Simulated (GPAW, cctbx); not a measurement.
# LiCl under hydrostatic strain (PBE): the 111 structure factor

Question: how do the X-ray and electron structure factors of 111 follow the lattice constant, and does the bonding part keep its size?

LiCl (Fm-3m, 8 atoms in the cube) is run at 7 fixed lattice constants; settings at the smallest: PBE, 600 eV, 8×8×8 k-points, Fermi–Dirac width 0.02 eV. All densities: GPAW, PBE, all-electron density rebuilt from PAW, static atoms, no spin–orbit coupling; “free” means superposed spherical PBE atoms. F and V are absolute values.

| a (Å) | d (Å) | F free (e) | F crystal (e) | ΔF (e) | V free (V) | V crystal (V) | Δρ at the bond midpoint (e/Å³) |
| --- | --- | --- | --- | --- | --- | --- | --- |
| 4.9440 | 2.8544 | 43.88 | 44.33 | +0.45 | 3.745 | 3.606 | +0.03 |
| 5.0882 | 2.9377 | 44.46 | 44.94 | +0.48 | 3.466 | 3.320 | +0.02 |
| 5.1500 | 2.9734 | 44.70 | 45.20 | +0.50 | 3.354 | 3.205 | +0.02 |
| 5.2169 | 3.0120 | 44.95 | 45.47 | +0.52 | 3.237 | 3.084 | +0.02 |
| 5.2839 | 3.0507 | 45.19 | 45.74 | +0.55 | 3.125 | 2.967 | +0.02 |
| 5.3560 | 3.0923 | 45.45 | 46.02 | +0.57 | 3.010 | 2.846 | +0.02 |

**Problem.** Fit |V(111)| of the crystal against a and predict it at a = 5.0213 Å.

Take x = a − 5.2. Least squares by hand for |V| = A + B·x, n = 6: Σx = -0.16100, Σy = 19.0280, Σx² = 0.112196, Σxy = -0.7095. B = (nΣxy − ΣxΣy)/(nΣx² − (Σx)²) = -1.8443, A = (Σy − BΣx)/n = 3.1218. Residuals: +0.012, -0.008, -0.009, -0.007, 0.000, +0.012 V.

At x = -0.1787 the line gives 3.451 V.

A parabola through the same points has an x² coefficient of +0.5003 (r.m.s. residual 0.000, against 0.009 for the line) and gives 3.450 V.

The withheld run gives 3.450 V: the line misses by +0.001 and the parabola by 0.000 V, on a range of 0.760 V across the series. The line's close hit is chance: its residuals are curved and cross zero near this point. Its full row: a (Å) 5.0213, d (Å) 2.8990, F free (e) 44.20, F crystal (e) 44.66, ΔF (e) +0.47, V free (V) 3.592, V crystal (V) 3.450, Δρ at the bond midpoint (e/Å³) +0.03.

|V| falls by 0.095 V, or 3.0 %, for each per cent of expansion. The bonding part ΔF goes from +0.45 e at the smallest cell to +0.57 e at the largest, so it grows as the cell expands. In V it is worth -3.7 to -5.4 %.

Wall times in the study that this comes from, which may hold more runs than are used here (LiCl), on shared hosts:

| program | run | level | atoms | k-mesh | cutoff | hardware | runs | wall time |
| --- | --- | --- | --- | --- | --- | --- | --- | --- |
| GPAW | SCF and density | PBE | 2 | 8×8×8 | 600 eV | 4 MPI ranks of Arm Neoverse N1 | 5 | 6.9 to 11 s each |
| cctbx | structure factors | – | – | – | – | 1 thread of Arm Neoverse N1 | 7 | 0.44 to 0.6 s each |
| GPAW | SCF and density | PBE | 2 | 7×7×7 | 600 eV | 4 MPI ranks of Arm Neoverse N1 | 2 | 7.9 to 8 s each |

Each time is that of one step. Some steps read the files of earlier runs, which need not all be listed here.
